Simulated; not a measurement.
## From PBE to G0W0: HfS2 (1T monolayer)

Wanted: the fundamental gap of HfS2 (1T monolayer) with a many-body correction, and what it costs.

Main program and level: unnamed code; PBE, then G0W0 on it, plane waves, PAW.

Most raw output is cut from this account.

### 1. Starting point

The cell holds 3 atoms: 1 Hf and 2 S. Cell: a = 3.640 Å, b = 3.640 Å, c = 33.000 Å, α = 90.0°, β = 90.0°, γ = 120.0°. Vacuum lies along c.

The start is a generated structure, not a measured one. At the settings of the band run the largest force is still 0.07 eV/Å. Spin-orbit coupling is left out unless a step names it. The Coulomb interaction is cut off across the vacuum.

### 2. Relaxing the structure

A relaxation at this level of theory: leftover forces would pass straight into the levels.

This step: DFT, PBE-D3(BJ), plane waves, PAW; PAW set soft_1.

File input.yaml:

```yaml
crystal:
  lattice:
    - [3.64, 0.0, 0.0]
    - [-1.82, 3.1523324698, 0.0]
    - [0.0, 0.0, 33.0]
  atoms:
    - { symbol: Hf, position: [0.0, 0.0, 0.5] }
    - { symbol: S, position: [0.3333333333, 0.6666666667, 0.5439393939] }
    - { symbol: S, position: [0.6666666667, 0.3333333333, 0.4560606061] }
  periodic: [true, true, false]
kpoints:
  mp_grid: { grid: [6, 6, 1] }
hamiltonian:
  xc: pbe
  dispersion: d3bj
  pseudopotentials: { kind: paw, paw: { folder: soft_1 } }
scf:
  occupations: { method: fermi_dirac, width: 0.02 }
relax:
  f_tol: 0.01
  max_steps: 100
  cell: {}
```

The run is started by

```sh
$ dft run input.yaml --threads 3 --pin off --max-ram 92160MiB --backend cuda --events-out ev --progress --plain --runs-dir out --devices 1 --max-vram 13GiB
```

The job ended after 13 s (1 × NVIDIA H100 80GB HBM3 (shared by 6 runs) with 3 threads of AMD EPYC 7R13 (Zen 3), shared host; peak memory 1 GiB; 17 s of CPU time).

The steps of the relaxation:

| step | energy less that of the first step (eV) | largest force component (eV/Å) | volume (Å³) |
| --- | --- | --- | --- |
| 1 | 0.0000 | 0.0592 | 378.66 |
| 2 | -0.0020 | 0.0379 | 375.27 |
| 3 | -0.0020 | 0.0330 | 374.32 |
| 4 | -0.0021 | 0.0000 | 374.96 |
| 5* | -0.0020 | 0.0001 | 374.96 |

Relaxation steps marked * repeat the geometry before them on a plane-wave basis chosen anew for their cell, so energy and pressure can jump there. Relaxation step 3 was tried and not accepted.

The run keeps the 12 symmetry operations that it works with, so distortions that break them were not tested.

| cell as run | before | after | change |
| --- | --- | --- | --- |
| a (Å) | 3.640 | 3.622 | -0.5 % |
| b (Å) | 3.640 | 3.622 | -0.5 % |

The relaxed structure:

```xyz
3
Lattice="3.6222 0.0000 0.0000 -1.8111 3.1369 0.0000 0.0000 0.0000 33.0000" Properties=species:S:1:pos:R:3
Hf    0.0000    0.0000   16.5000
S     0.0000    2.0913   17.9530
S     1.8111    1.0456   15.0470
```

### 3. The PBE band structure

The cheap functional maps the bands first; the places of the edges decide which points the dearer methods must see.

This step: DFT, PBE, plane waves, PAW; PAW set soft_1.

The cell differs from the one that the last finished run ended in (c 33.000 → 29.000 Å).

File input.yaml:

```yaml
crystal:
  lattice:
    - [3.6221838344, 0.0, 0.0]
    - [-1.8110919172, 3.1369032178, 0.0]
    - [0.0, 0.0, 29.0]
  atoms:
    - { symbol: Hf, position: [0.0, 0.0, 0.5] }
    - { symbol: S, position: [0.3333333333, 0.6666666667, 0.5501038486] }
    - { symbol: S, position: [0.6666666667, 0.3333333333, 0.4498961514] }
  periodic: [true, true, false]
kpoints:
  mp_grid: { grid: [6, 6, 1] }
  band_path:
    path:
      - [0, 0, 0]
      - [0.5, 0, 0]
      - [0.3333333333333, 0.3333333333333, 0]
      - [0, 0, 0]
    npoints: 10
hamiltonian:
  xc: pbe
  pseudopotentials: { kind: paw, paw: { folder: soft_1 } }
scf:
  occupations: { method: fermi_dirac, width: 0.02 }
  n_extra_bands: 5
output:
  eigenvalues: true
  forces: true
  stress: true
  write_density: true
  write_potential: true
  elf: true
  volumetric_format: npy
```

The job ended after 4.2 s (1 × NVIDIA H100 80GB HBM3 (shared by 6 runs) with 3 threads; peak memory 1 GiB; 5.5 s of CPU time).

This step gave:

| Property | Result |
| --- | --- |
| filled bands | 19 |
| gap | 1.219 eV |
| valence top at | Γ |
| conduction bottom at | M |
| least direct gap | 2.051 eV |
| cell height | 29.00 Å |
| thickness between outer atoms | 2.906 Å |
| ionisation potential (top face) | 6.341 eV |
| electron affinity (top face) | 5.122 eV |

The gap is indirect, with the least direct gap 0.83 eV higher.

Electronic bands along the path, in eV, zero at the top of the highest nominally filled band:

| point | band 16 | band 17 | band 18 | band 19 | band 20 | band 21 | band 22 | band 23 |
| --- | --- | --- | --- | --- | --- | --- | --- | --- |
| Γ | -2.63 | -0.91 | 0.00 | 0.00 | 2.05 | 2.05 | 2.77 | 5.31 |
| halfway | -2.42 | -2.38 | -0.90 | -0.57 | 1.64 | 3.34 | 3.66 | 5.04 |
| M | -2.43 | -2.33 | -1.31 | -1.05 | 1.22 | 4.14 | 4.23 | 6.24 |
| halfway | -2.42 | -2.25 | -1.92 | -1.40 | 2.07 | 3.89 | 3.95 | 5.62 |
| K | -3.46 | -1.89 | -1.89 | -1.81 | 2.81 | 3.61 | 3.61 | 5.93 |
| halfway | -2.74 | -2.13 | -1.58 | -0.60 | 2.39 | 2.63 | 4.12 | 5.02 |
| Γ | -2.63 | -0.91 | 0.00 | 0.00 | 2.05 | 2.05 | 2.77 | 5.31 |

Electrostatic potential energy in the ca plane at fractional y = 0.000, with atoms of Hf within 0.2 Å of it. With pseudopotentials it is smooth inside the atoms' cores, unlike the true potential.

Ten even steps from '0' (-34 eV) to '9' (0 eV), each cell a mean:
```
99999999999999999999861000047899999999999999
99999999999999999999874100268999999999999999
99999999999999999999887655678899999999999999
99999999999999999998888888887899999999999999
99999999999999999998778888887889999999999999
99999999999999999998888777788899999999999999
99999999999999999999886322578999999999999999
99999999999999999999873000158999999999999999
99999999999999999999861021037899999999999999
```
Columns run along c (16.0 Å, from fractional 0.20 to 0.75 of the cell; values clipped at the 3rd and 97th percentile), rows up along a (3.6 Å). Atoms in or near the plane, at fractional coordinates: Hf at (0.50, 0.00).

ELF in the ca plane at fractional y = 0.000, with atoms of Hf within 0.2 Å of it. It is the smooth field of the valence electrons, not physical close to the nuclei.

Values, 5 rows by 16 columns, each cell a mean:
```
0.00 0.00 0.00 0.00 0.00 0.00 0.06 0.15 0.58 0.58 0.15 0.06 0.00 0.00 0.00 0.00
0.00 0.00 0.00 0.00 0.00 0.05 0.39 0.65 0.28 0.28 0.65 0.39 0.05 0.00 0.00 0.00
0.00 0.00 0.00 0.00 0.00 0.10 0.56 0.78 0.44 0.44 0.78 0.56 0.10 0.00 0.00 0.00
0.00 0.00 0.00 0.00 0.00 0.03 0.28 0.53 0.29 0.29 0.53 0.28 0.03 0.00 0.00 0.00
0.00 0.00 0.00 0.00 0.00 0.00 0.03 0.09 0.66 0.66 0.09 0.03 0.00 0.00 0.00 0.00
```
Columns run along c (16.0 Å, from fractional 0.20 to 0.75 of the cell), rows up along a (3.6 Å). Atoms in or near the plane, at fractional coordinates: Hf at (0.50, 0.00).

### 4. One-shot GW

Now the one-shot GW correction: screening in the RPA, then the self-energy of the levels asked for. This step takes PAW set soft_1 files.

This step: G0W0 on PBE, plane waves, PAW; PAW set soft_1.

input.yaml, the sections that differ from step 3:

```yaml
kpoints:
  mp_grid: { grid: [6, 6, 1] }
scf:
  occupations: { method: fixed }
  convergence: { dr2_threshold: 1.0e-10 }
gw:
  n_empty_bands: 438
  ecut_chi: 70.0
  qp_bands: [v2, c2]
  qp_kpoints: band_edges
  screening: { model: contour_deformation }
# crystal, hamiltonian: as in step 3
# output: removed
```

Elapsed: 20 s, on 1 × NVIDIA H100 80GB HBM3 (shared by 6 runs) with 3 threads; peak memory 1.8 GiB; 28 s of CPU time.

Numbers from this step:

```yaml
bands_summed: 457
plane_waves_in_the_screening_matrix: 477
q_points_in_the_mesh: 36
g0w0_gap_on_the_mesh: 2.375 eV
k_of_the_valence_top: 0, 0, 0
k_of_the_conduction_bottom: 0, -0.5, 0
starting_gap_on_the_mesh: 1.219 eV
z_at_the_valence_top: 0.7286
z_at_the_conduction_bottom: 0.7386
least_direct_g0w0_gap_on_the_computed_points: 3.317 eV
```

The gap on the mesh goes from 1.22 eV to 2.37 eV, a correction of +1.16 eV. Between the two edge states, bare exchange in place of the xc potential would open the gap by 6.60 eV, and correlation takes back 5.44 eV.

Limits: finite bands, cutoff and mesh; coarse mesh for a sheet; no spin-orbit coupling. v1 is the top filled band, c1 the lowest empty one. The levels before and after the correction (eV, zero at the valence-band top of each column):

|  | conduction bottom | valence top |
| --- | --- | --- |
| Kohn-Sham | 1.22 | 0.00 |
| G0W0 | 2.37 | 0.00 |

|  | level | occupation | energy (eV) |
| --- | --- | --- | --- |
| Kohn-Sham | Γ v2-v1 | 2 | 0.000 |
| Kohn-Sham | Γ c1-c2 | 0 | 2.051 |
| Kohn-Sham | (0 -0.5 0) v2 | 2 | -1.313 |
| Kohn-Sham | (0 -0.5 0) v1 | 2 | -1.054 |
| Kohn-Sham | (0 -0.5 0) c1 | 0 | 1.219 |
| Kohn-Sham | (0 -0.5 0) c2 | 0 | 4.143 |
| G0W0 | Γ v2-v1 | 2 | 0.000 |
| G0W0 | Γ c1-c2 | 0 | 3.317 |
| G0W0 | (0 -0.5 0) v2 | 2 | -1.440 |
| G0W0 | (0 -0.5 0) v1 | 2 | -1.160 |
| G0W0 | (0 -0.5 0) c1 | 0 | 2.375 |
| G0W0 | (0 -0.5 0) c2 | 0 | 5.492 |

The parts of the quasiparticle energy at the two band edges (eV; QP = start + Σx + Σc − Vxc):

| run | edge | start | Σx | Σc | Vxc | Z | QP |
| --- | --- | --- | --- | --- | --- | --- | --- |
| G0W0 | valence top | -6.34 | -18.62 | 1.79 | -16.33 | 0.73 | -6.84 |
| G0W0 | conduction bottom | -5.12 | -10.24 | -3.65 | -14.54 | 0.74 | -4.47 |

### 5. Spin-orbit coupling

Spin-orbit coupling can split or shift the edges; a non-collinear run measures by how much.

This step: DFT, PBE with spin-orbit coupling, plane waves, PAW; PAW set soft_1.

File input.yaml:

```yaml
crystal:
  lattice:
    - [3.6221838344, 0.0, 0.0]
    - [-1.8110919172, 3.1369032178, 0.0]
    - [0.0, 0.0, 29.0]
  atoms:
    - { symbol: Hf, position: [0.0, 0.0, 0.5] }
    - { symbol: S, position: [0.3333333333, 0.6666666667, 0.5501038486] }
    - { symbol: S, position: [0.6666666667, 0.3333333333, 0.4498961514] }
  periodic: [true, true, false]
kpoints:
  mp_grid: { grid: [6, 6, 1] }
  band_path:
    path: [[0.0, 0.0, 0.0], [0.5, 0.0, 0.0], [0.3333333333, 0.3333333333, 0.0]]
    npoints: 1
hamiltonian:
  xc: pbe
  pseudopotentials: { kind: paw_fr, paw: { folder: soft_1 } }
scf:
  occupations: { method: fermi_dirac, width: 0.02 }
  n_extra_bands: 10
magnetization:
  noncollinear: true
  spin_orbit: true
output:
  eigenvalues: true
  forces: true
  stress: true
```

The job ended after 6.6 s (1 × NVIDIA H100 80GB HBM3 (shared by 6 runs) with 3 threads; peak memory 1.1 GiB).

This step gave:

```yaml
gap: 1.157 eV
valence_top_at: Γ
conduction_bottom_at: M
least_direct_gap: 1.960 eV
cell_height: 29.00 Å
thickness_between_outer_atoms: 2.906 Å
ionisation_potential_top_face: 6.274 eV
electron_affinity_top_face: 5.117 eV
```

The gap stands −0.06 eV against PBE.

With spin-orbit coupling the PBE gap goes from 1.219 eV to 1.157 eV, a change of −0.062 eV, read at the same corners and edge points and on the mesh. Added to the G0W0 gap, 2.375 eV, it gives 2.313 eV.

### 6. Outcome

```
PBE gap                    : 1.22 eV, indirect
G0W0 gap on the mesh       : 2.37 eV, from k = Γ to k = (0.000, -0.500, 0.000)
with the spin-orbit change : 2.31 eV
GW settings                : 6×6×1 mesh, 438 empty bands, screening to 70 eV, PAW set soft_1 files
known limits               : not at the basis limit; coarse mesh for a sheet
```

G0W0 changes the gap by +1.16 eV, from 1.22 eV to 2.37 eV on the mesh: the valence edge shifts by −0.50 eV and the conduction edge by +0.65 eV on the run's own scale; in a sheet such absolute shifts are far from their band limit. Z is 0.73 and 0.74 at the edges, as usual for well-defined quasiparticles. The GW step took 20 s, about 4.7 times the 4.2 s of the PBE step. The run is at finite bands, cutoff and mesh; with a second rung (194 bands and 38 eV gave 2.30 eV, 457 bands and 70 eV 2.37 eV), a line in one over the bands estimates the limit at 2.43 eV on this mesh. The mesh in the plane is coarse for a sheet; gap and any exciton binding can still move on denser ones.

[Paths, hosts, dates, memory and timing lines, banners, echoed tables and standing remarks are left out of the program output.]

[Logs are printed without paths, hosts, clocks, repeated set-up lines and the standing remarks that a program may print on its own settings, such as how far it seeks lower states.]

[Runs of the session that timed out or met a known fault of the program may be left out.]

[Cells called generated may have been cut or substituted from an entry of the Crystallography Open Database or the Materials Project.]

[Hosts, paths, dates, database ids (printed as entryN), source tags and the programs' standing remarks are cut or masked in the printed files.]
